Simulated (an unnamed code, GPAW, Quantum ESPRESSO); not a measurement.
**Simulated XPS, UPS and emission spectra of Mg**

Wanted: projected DOS of Mg, weighted into photoemission and X-ray emission spectra, at several levels of theory.

Calculated with the unnamed code, Quantum ESPRESSO 7.5 and GPAW 26.7.0; DFT, PBE, plane-wave PAW, default files, scalar-relativistic, in the first sound run; inputs show where later runs differ.

## (1) Set-up

The structure is hexagonal, space group P6_3/mmc (No. 194). Conventional cell: a = 3.177 Å, b = 3.177 Å, c = 10.319 Å, α = 90.00°, β = 90.00°, γ = 120.00°. Mg has 12 Mg at 3.17 to 3.18 Å nearest. Mg has 12 Mg at 3.17 to 3.18 Å nearest.

## (2) Self-consistent run, DOS and bands

First the ground state, then the DOS by atom and shell, which the cross sections turn into spectra. The DOS is taken on a denser mesh than the density.

Input file input.yaml:

```yaml
crystal:
  lattice:
    - [3.1768261656, 0.0, 0.0]
    - [-1.5884130828, 2.7512121628, 0.0]
    - [0.0, 0.0, 10.31886201]
  atoms:
    - { symbol: Mg, position: [0.6666666667, 0.3333333333, 0.75] }
    - { symbol: Mg, position: [0.0, 0.0, 0.5] }
    - { symbol: Mg, position: [0.3333333333, 0.6666666667, 0.25] }
    - { symbol: Mg, position: [0.0, 0.0, 0.0] }
kpoints:
  mp_grid: { grid: [12, 12, 4] }
  band_path:
    path:
      - [[0.0, 0.0, 0.0], [0.5, 0.0, 0.0], [0.333333, 0.333333, 0.0], [0.0, 0.0, 0.0], [0.0, 0.0, 0.5], [0.5, 0.0, 0.5], [0.333333, 0.333333, 0.5], [0.0, 0.0, 0.5]]
      - [[0.5, 0.0, 0.5], [0.5, 0.0, 0.0]]
      - [[0.333333, 0.333333, 0.5], [0.333333, 0.333333, 0.0]]
    npoints: 10
scf:
  occupations: { method: fermi_dirac, width: 0.05 }
  n_extra_bands: 12
hamiltonian:
  xc: pbe
  pseudopotentials: { kind: paw }
output:
  forces: true
  stress: true
  dos:
    projected: true
    de: 0.05
    e_range: [-28, 12]
    nscf_kmesh: { grid: [24, 24, 6] }
  fatbands: true
  write_density: true
  write_potential: true
  elf: true
  volumetric_format: npy
```

Started as:

```
dft run input.yaml --threads 4 --pin off --max-ram 8192MiB --backend cpu --events-out ev --progress --plain --runs-dir out
```

Numbers of over 12 decimals in the logs are rounded to 6 here.

The log of the run:

```text
scf.n_extra_bands = 12 over 20 filled bands (N_el = 40.0): the run solves 32 bands
Engine: dft, aarch64-unknown-linux-gnu
Pseudopotentials: kind: paw
Pseudopotential: Mg, paw, valence charge 10, recommended cutoff 420 eV (normal), Mg.paw
Functional definition: PBE
  parameter kappa = 0.804
  parameter beta = 0.066725
  exchange = pbe_x(kappa = kappa, mu = beta*pi^2/3)
  correlation = pbe_c(beta = beta)
Crystal: 4 atoms, lattice volume = 90.188 Å³
Basis set: ecut = 420 eV, 1775 PW (Γ), exchange–correlation on 48×48×144 points (8 copies of the dense FFT grid, shifted against one another)
Bands: 32, of which v1, the nominal top of the filled ones, is band 20 counted from 1 (19 counted from 0)
Symmetry: 24 space group operations
Space group: P63/mmc (ITA 194), of the structure as read, at distance tolerance 4.5e-5 Å
k-points: 57 of 576
Non-local potential: Mg, projectors of the file, l = 0: 3, l = 1: 2, l = 2: 1
PAW form: soft (Blöchl's): semilocal exchange-correlation on the pseudo side does not see the compensation charge
PAW one-centre angular grid: Mg, 110 points (default); XC on 64 Gauss nodes
Initial density: superposition of atomic densities (neutral atoms: chi_scale 0, normalization atom), corrected by the library's trained network
Initial wavefunctions: pseudopotential atomic-orbital guess
Functional: x = pbe(κ = 0.804, μ = 0.219515), c = pbe(β = 0.066725)
SCF iter   1: F=—  HF=-7695.182103 eV  |F-HF|=—  |Δ(HF+E_count)|=         —  Δρ=9.21e-4  dr2=9.29e-4  ethr=1.77e-3  ⟨swp⟩=6.7  Hψ=8733  notcnv=0  defer=75
preconditioner: auto → Kerker (q_TF=auto, 2.383 Å⁻¹)  [metal: Δε(μ)=0.032 eV  Ē_g=8.452 eV  σ=0.050 eV  W_gap=0.16  n_scr=24 (ndim 8)  ℏωp=11.1 eV  f_vac=0.000  D(μ)=2.03/eV (n_scr^D=6)]
SCF iter   2: F=—  HF=-7695.181459 eV  |F-HF|=—  |Δ(HF+E_count)|=   6.43e-4  Δρ=6.31e-4  dr2=4.50e-4  ethr=2.32e-6  ⟨swp⟩=2.0  Hψ=2849  notcnv=0  defer=152
SCF iter   3: F=—  HF=-7695.181490 eV  |F-HF|=—  |Δ(HF+E_count)|=   3.10e-5  Δρ=2.34e-4  dr2=3.02e-5  ethr=1.12e-6  ⟨swp⟩=2.0  Hψ=2520  notcnv=0  defer=152
SCF iter   4: F=—  HF=-7695.181486 eV  |F-HF|=—  |Δ(HF+E_count)|=   4.62e-6  Δρ=1.01e-4  dr2=4.39e-6  ethr=7.54e-8  ⟨swp⟩=2.0  Hψ=2384  notcnv=0  defer=152
SCF iter   5: F=—  HF=-7695.181483 eV  |F-HF|=—  |Δ(HF+E_count)|=   2.30e-6  Δρ=4.68e-5  dr2=6.34e-7  ethr=1.10e-8  ⟨swp⟩=2.0  Hψ=2730  notcnv=0  defer=152
SCF iter   6: F=-7695.181482 eV  HF=-7695.181482 eV  |F-HF|=9.77e-8  |Δ(HF+E_count)|=   9.44e-7  Δρ=1.17e-5  dr2=4.51e-8  ethr=2.50e-10  ⟨swp⟩=11.6  Hψ=11596  notcnv=0
SCF 1 converged in 6 iterations: F = -7695.181482 eV  dr2 = 4.51e-8
  greatest PAW one-centre occupation: 1.000 electrons in one spin orbital (limit 2), on the Mg atom at site 2 (counted from 0), in its partial waves of l = 0
NSCF: frozen V_eff on 93 k-points
NSCF: frozen V_eff on 244 k-points
SCF converged after 6 iterations
Free energy (F): -7695.181482 eV
Harris-Foulkes:  -7695.181482 eV  (|F-HF|=9.77e-8)
Internal energy: -7695.165102 eV  (E = F + TS)
E sigma→0 (E₀):  -7695.173292 eV
Entropy (-TS):   -0.016381 eV (-4.095 meV/atom)
Fermi energy:    5.742208 eV
--- Per-component energies (eV) ---
  E_band       = -1423.225251
  E_kinetic    = 299.822824
  E_local      = -6453.085711  (includes V_loc(G=0)·N_el)
  E_nonlocal   = 382.780281
  E_hartree    = 2303.464847
  E_xc         = -113.937963
  E_vxc        = -146.995845  (∫ρ·V_xc dr)
  E_paw        = -1169.918517  (= ΣΔE_a)
  E_vpaw       = -112.690370  (= ΣTr[D̂ρ^β])
  E_aug_tail   = -0.000012  (compensation charges beyond the density's cutoff)
  E_ewald      = -2944.290850
  E_smearing   = -0.016381  (= −TS)
  E_closure    = -0.000000  (closes the sum)
  Σ components = -7695.181482   (vs F -7695.181482, Δ=0.00e0)
--- Forces (eV/Å), atoms counted from 1 ---
  atom   1  Mg     0.00000000     0.00000000     0.00000000
  atom   2  Mg    -0.00000000    -0.00000000     0.00000000
  atom   3  Mg    -0.00000000    -0.00000000     0.00000000
  atom   4  Mg     0.00000000    -0.00000000    -0.00000000
  max |Σ_I F_I| component: 9.25e-18 eV/Å
--- Stress (GPa, compression-positive) ---
        0.949551       0.000000       0.000000
        0.000000       0.949551       0.000000
        0.000000       0.000000       0.315809
  P = ⅓ Tr σ = 0.7383 GPa (7.383 kbar)
--- Band table (eV; the first three rows and the last of 57) ---
  k-point 0: bands = [... 16 lower, -1.2093, 0.2016, 0.2020, 4.0904, 4.5563, 10.8697, 10.8787, 16.8630, ... 8 higher]
  k-point 1: bands = [... 16 lower, -1.1204, -0.4126, 0.9851, 3.0345, 5.7646, 9.0309, 12.8381, 16.8847, ... 8 higher]
  k-point 2: bands = [... 16 lower, -0.8542, -0.8542, 1.9324, 1.9324, 7.3235, 7.3235, 14.8869, 14.8869, ... 8 higher]
  k-point 56: bands = [... 16 lower, 5.4011, 5.4011, 5.5021, 5.5021, 5.6245, 5.6245, 7.7685, 7.7685, ... 8 higher]
```

Run time: 7.4 s. Hardware: 4 threads of Arm Neoverse V2, shared host; peak memory 0.59 GiB.

Reading the cycles: dr2 is the Hartree energy of the density residual (eV), the measure of convergence; HF is the Harris–Foulkes estimate of the energy, which meets the free energy F at convergence.

Numbers from this step:

```
free energy                                    : -7695.1815 eV
energy at zero smearing                        : -7695.1733 eV
smearing term TS                               : 0.01638 eV
Fermi energy                                   : 5.742 eV
symmetry operations                            : 24
pressure                                       : 0.7383 GPa
zero of energy                                 : Fermi level
share of occupied states in no projected shell : 0.2706 of the occupied states in the window
DOS at the Fermi level                         : 1.602 states/eV/cell
```

The electronic bands at the labelled points (eV, zero at the Fermi level; # counts the bands kept):

```csv
point,#1,#2,#3,#4,#5,#6,#7,#8
Γ,-7.02,-5.61,-5.61,-1.72,-1.25,5.06,5.07,11.06
halfway,-5.77,-4.38,-4.38,-0.58,-0.08,3.75,4.84,5.01
M,-2.17,-2.16,-1.10,-1.07,-0.52,-0.48,2.77,2.94
halfway,-1.78,-1.76,-0.72,-0.70,-0.12,-0.10,2.58,3.15
K,-0.62,-0.62,-0.59,0.19,0.41,0.41,1.06,1.06
halfway,-5.37,-3.98,-3.98,-0.21,0.29,3.93,4.27,4.99
Γ,-7.02,-5.61,-5.61,-1.72,-1.25,5.06,5.07,11.06
halfway,-6.93,-6.22,-4.82,-2.77,-0.04,3.22,7.03,11.08
A,-6.66,-6.66,-3.87,-3.87,1.52,1.52,9.08,9.08
halfway,-5.42,-5.42,-2.68,-2.68,2.53,2.53,4.24,4.24
L,-1.89,-1.89,-1.77,-1.77,0.68,0.68,1.13,1.13
halfway,-1.51,-1.51,-1.38,-1.38,1.04,1.04,1.46,1.46
H,-0.41,-0.41,-0.30,-0.30,-0.18,-0.18,1.96,1.96
halfway,-5.02,-5.02,-2.29,-2.29,2.83,2.83,4.26,4.26
A,-6.66,-6.66,-3.87,-3.87,1.52,1.52,9.08,9.08
jump to L,-1.89,-1.89,-1.77,-1.77,0.68,0.68,1.13,1.13
halfway,-2.09,-2.08,-1.45,-1.42,-0.01,0.02,1.96,1.97
M,-2.17,-2.16,-1.10,-1.07,-0.52,-0.48,2.77,2.94
jump to H,-0.41,-0.41,-0.30,-0.30,-0.18,-0.18,1.96,1.96
halfway,-0.55,-0.55,-0.52,0.00,0.10,0.10,1.49,1.49
K,-0.62,-0.62,-0.59,0.19,0.41,0.41,1.06,1.06
```

Of the projections kept (Mg s, not projected), the largest for each band there; the rest of the weight can lie on other orbitals:

```
point                  #1                  #2                  #3                  #4                  #5                  #6                  #7                  #8
    Γ           Mg s 1.00           Mg s 0.99           Mg s 0.99  not projected 1.00           Mg s 0.98  not projected 1.00  not projected 1.00  not projected 1.00
    M           Mg s 0.57           Mg s 0.81  not projected 1.00  not projected 0.77           Mg s 0.77           Mg s 0.94  not projected 1.00  not projected 1.00
    K  not projected 0.69  not projected 0.69           Mg s 0.71  not projected 1.00  not projected 1.00  not projected 1.00  not projected 0.55  not projected 0.55
    Γ           Mg s 1.00           Mg s 0.99           Mg s 0.99  not projected 1.00           Mg s 0.98  not projected 1.00  not projected 1.00  not projected 1.00
    A           Mg s 1.00           Mg s 1.00           Mg s 0.92           Mg s 0.92  not projected 0.93  not projected 0.93  not projected 1.00  not projected 1.00
    L  not projected 0.56  not projected 0.56           Mg s 0.81           Mg s 0.81  not projected 0.85  not projected 0.85  not projected 0.58  not projected 0.58
```

The DOS has structure finer than the step of the table below, so its rows give means over 0.5 eV, whole bins alone (the curve runs from -8.47 to 6.83 eV). Peaks (eV: height): total -1.18: 1.82, 0.62: 2.10, 1.73: 2.25, 2.92: 2.34; Mg 3s -2.98: 1.13, 0.53: 0.693; Mg 3p* 1.73: 1.88.

* holds the states left over by the projection beside any projected weight of its own. DOS against E, zero at the Fermi level; means over each step; values in states/eV/cell:

| E (eV) | total | Mg 3s | Mg 3p* |
| --- | --- | --- | --- |
| -7.5 | 0 | 0 | 0 |
| -7.0 | 0.105 | 0.105 | 5.9e-5 |
| -6.5 | 0.428 | 0.427 | 5.6e-4 |
| -6.0 | 0.615 | 0.613 | 0.00199 |
| -5.5 | 0.761 | 0.756 | 0.00536 |
| -5.0 | 0.886 | 0.873 | 0.0124 |
| -4.5 | 0.998 | 0.972 | 0.0261 |
| -4.0 | 1.10 | 1.05 | 0.0513 |
| -3.5 | 1.20 | 1.11 | 0.0949 |
| -3.0 | 1.30 | 1.13 | 0.167 |
| -2.5 | 1.42 | 1.12 | 0.290 |
| -2.0 | 1.54 | 1.05 | 0.494 |
| -1.5 | 1.56 | 0.858 | 0.697 |
| -1.0 | 1.73 | 0.730 | 0.995 |
| -0.5 | 1.53 | 0.542 | 0.992 |
| 0.0 | 1.62 | 0.603 | 1.02 |
| 0.5 | 1.97 | 0.649 | 1.32 |
| 1.0 | 1.85 | 0.412 | 1.43 |
| 1.5 | 1.86 | 0.345 | 1.51 |
| 2.0 | 1.93 | 0.276 | 1.65 |
| 2.5 | 2.02 | 0.316 | 1.71 |
| 3.0 | 2.17 | 0.284 | 1.88 |
| 3.5 | 2.02 | 0.187 | 1.83 |
| 4.0 | 2.14 | 0.205 | 1.94 |
| 4.5 | 2.18 | 0.198 | 1.98 |
| 5.0 | 2.25 | 0.189 | 2.06 |
| 5.5 | 2.36 | 0.171 | 2.19 |
| 6.0 | 2.43 | 0.139 | 2.29 |
| 6.5 | 2.59 | 0.108 | 2.49 |

Sums over each group's atoms; a table of it gives point samples, which can step over narrow peaks. The DOS of the group by E, zero at the Fermi level; values in states/eV:

```csv
E (eV),Mg2: Mg 3s,Mg1: Mg 3s
-7.5,0,0
-7.0,0.0342,0.0342
-6.5,0.215,0.215
-6.0,0.308,0.308
-5.5,0.378,0.378
-5.0,0.437,0.437
-4.5,0.486,0.486
-4.0,0.526,0.526
-3.5,0.553,0.553
-3.0,0.566,0.564
-2.5,0.565,0.561
-2.0,0.544,0.515
-1.5,0.425,0.424
-1.0,0.335,0.389
-0.5,0.247,0.290
0.0,0.302,0.292
0.5,0.353,0.310
1.0,0.198,0.212
1.5,0.165,0.185
2.0,0.143,0.119
2.5,0.177,0.148
3.0,0.155,0.141
3.5,0.0965,0.0892
4.0,0.0908,0.113
4.5,0.0834,0.107
5.0,0.0827,0.103
5.5,0.0810,0.0909
6.0,0.0712,0.0702
6.5,0.0602,0.0483
```

This run's widths, added to any smearing of the DOS itself: Gaussian 0.45 eV, Lorentzian 0.05 eV plus 0.08 an eV of depth. Intensity against binding energy, zero at the Fermi level; values in % of the maximum within 13 eV:

```
binding energy (eV)  21.2 eV  40.8 eV  1486.7 eV  9251.7 eV
               -1.0     1.89     1.96       1.76       1.73
               -0.5     3.90     4.24       3.43       3.30
                0.0     40.5     46.9       32.1       29.8
                0.5     74.4     86.6       58.4       54.1
                1.0     87.2     97.9       72.9       69.0
                1.5     92.0     97.7       83.6       81.1
                2.0     98.4     99.7       95.2       94.0
                2.5     99.2     97.2      100.0       99.8
                3.0     95.8     91.9       99.0       99.4
                3.5     91.2     86.3       95.6       96.4
                4.0     85.0     79.8       89.8       90.8
                4.5     77.3     72.2       82.2       83.2
                5.0     68.4     63.7       73.0       73.9
                5.5     58.2     54.1       62.2       63.0
                6.0     46.2     42.9       49.4       50.1
                6.5     31.5     29.3       33.7       34.2
                7.0     15.0     13.9       16.0       16.2
                7.5     5.82     5.43       6.20       6.28
                8.0     3.12     2.92       3.31       3.35
```

Maxima picked by a test of local sharpness, so broad peaks and shoulders can be missing; peaks within 0.45 eV of a curve's cut are left out. Valence peaks, by row:

```csv
photon energy (eV),binding energy (eV),height (% of the maximum within 13 eV),main shell,its share (%)
21.2,2.25,100,Mg 3s,90.12
40.8,2.1,99.99,Mg 3s,81.57
40.8,1.2,100,Mg 3s,63.34
1487,2.55,100,Mg 3s,98.27
9252,2.65,100,Mg 3s,99.72
```

Shapes are the site's partial DOS without matrix elements, which overweights lines from ligand s bands. Table of intensity, Mg L2,3 by emission energy less the core level's binding energy, zero at the Fermi level; read off at these points:

```
emission energy less the core level's binding energy (eV)  intensity, Mg L2,3 (% of the unpolarised maximum)
                                                    -8.00                                               2.92
                                                    -7.50                                               5.43
                                                    -7.00                                               15.2
                                                    -6.50                                               34.2
                                                    -6.00                                               50.1
                                                    -5.50                                               63.0
                                                    -5.00                                               73.9
                                                    -4.50                                               83.2
                                                    -4.00                                               90.8
                                                    -3.50                                               96.4
                                                    -3.00                                               99.5
                                                    -2.58                                              100.0
                                                    -2.50                                              100.0
                                                    -2.00                                               94.5
                                                    -1.50                                               79.8
                                                    -1.00                                               68.4
                                                    -0.50                                               52.1
                                                     0.00                                               29.5
                                                     0.50                                               1.79
                                                     1.00                                               1.22
```

Window up to 6.8 eV. Shell moments, by row:

```
element  shell  occupied states an atom  centre of occupied part (eV)  rms width of occupied part (eV)  centre up to the window's top (eV)  rms width up to the window's top (eV)
     Mg     3s                    1.453                        -3.333                            1.727                                -1.9                                  3.066
     Mg    3p*                   0.5393                        -1.281                           0.9624                               3.085                                  2.569
```

ELF in the ac plane at fractional y = 0.000, with atoms of Mg within 0.2 Å of it. It is the smooth field of the valence electrons, not physical close to the nuclei.

Ten even steps from '0' (0.04) to '9' (0.70), each cell a mean:
```
4453004777400354
2210146777641012
3345677777776543
8888776545677888
9998632101236899
9997410000014799
9998520000025899
9998753222357899
6777777666777777
1112467777764211
4431025777520134
2354003787300453
4453004777400354
2210146777641012
3345677777776543
8888776545677888
9998632101236899
9997410000014799
9998520000025899
9998753222357899
6777777666777777
1112467777764211
4431025777520134
2354003787300453
```
Columns run along a (3.2 Å), rows up along c (10.3 Å). Atoms in or near the plane, at fractional coordinates: Mg at (0.00, 0.50), Mg at (0.00, 0.00).

Valence density in the ac plane at fractional y = 0.000, with atoms of Mg within 0.2 Å of it. It is the smooth field of the valence electrons, not physical close to the nuclei.

Ten steps, logarithmic in the rise over the least value, from '_' (0 e/Å³) to '@' (26 e/Å³), each cell a mean:
```
%%%%**::__________________::**%%
::::..______________________..::
________________________________
________________________________
________________________________
________________________________
________________________________
________________________________
________________________________
________________________________
**++--..__________________..--++
@@@@##--__________________--##@@
%%%%**::__________________::**%%
::::..______________________..::
________________________________
________________________________
________________________________
________________________________
________________________________
________________________________
________________________________
________________________________
**++--..__________________..--++
@@@@##--__________________--##@@
```
Columns run along a (3.2 Å), rows up along c (10.3 Å). Atoms in or near the plane, at fractional coordinates: Mg at (0.00, 0.50), Mg at (0.00, 0.00).

Electrostatic potential energy in the ac plane at fractional y = 0.000, with atoms of Mg within 0.2 Å of it. With pseudopotentials it is smooth inside the atoms' cores, unlike the true potential.

Ten even steps from '0' (-60 eV) to '9' (8 eV), each cell a mean:
```
0026899999998620
6778999999999877
9999999999999999
9999999999999999
9999999999999999
9999998888899999
9999999888999999
9999999999999999
9999999999999999
8889999999999988
3457899999998754
0005789999987500
0026899999998620
6778999999999877
9999999999999999
9999999999999999
9999999999999999
9999998888899999
9999999888999999
9999999999999999
9999999999999999
8889999999999988
3457899999998754
0005789999987500
```
Columns run along a (3.2 Å; values clipped at the 3rd and 97th percentile), rows up along c (10.3 Å). Atoms in or near the plane, at fractional coordinates: Mg at (0.00, 0.50), Mg at (0.00, 0.00).

The spectra weight each projected shell by its atomic cross section (Dirac–Hartree–Slater) and angular factor, for unpolarised light with the analyser at 54.7° from the beam. Broadening, on top of any smearing of the DOS itself: a Gaussian of 0.45 eV and a Lorentzian of 0.05 eV plus 0.08 times the binding energy (full widths), Fermi edge at 20 K. Curves are cut 10 eV under the photon energy, above any shell that the free atom's threshold puts out of reach, or at the lower edge of the window: 8.5 eV at 21.2 eV, 8.5 eV at 40.8 eV, 8.5 eV at 1486.7 eV and 8.5 eV at 9251.7 eV. A star in tables and legends marks shells that hold the states left over by the projection (27.1 % of the filled ones), a stand-in for orbitals that the files don't project on. Dipole terms alone, which is rough above 3 keV; no background, satellites or final-state effects.

Share of each shell in the spectrum's area (%), by photon energy:

| shell | 21.2 eV | 40.8 eV | 1486.7 eV | 9251.7 eV |
| --- | --- | --- | --- | --- |
| Mg 3s | 89.5 | 83.0 | 97.5 | 99.5 |
| Mg 3p* | 10.5 | 17.0 | 2.5 | 0.5 |

At the Fermi level the DOS is 1.60 states/eV a cell.

(Continued in part 2 of 9.)

[Logs are printed without paths, hosts, clocks, repeated set-up lines and the standing remarks that a program may print on its own settings, such as how far it seeks lower states.]

[Hosts, paths, dates, database ids (printed as entryN), source tags and the programs' standing remarks are cut or masked in the printed files.]

[Maps of the electrostatic potential energy from the unnamed code leave out the sawtooth potential of an applied field or a dipole correction, so their vacuum need not be flat; work functions include it.]

[Peak lists hold at most the 14 tallest peaks of each spectrum; further lines can be left out.]
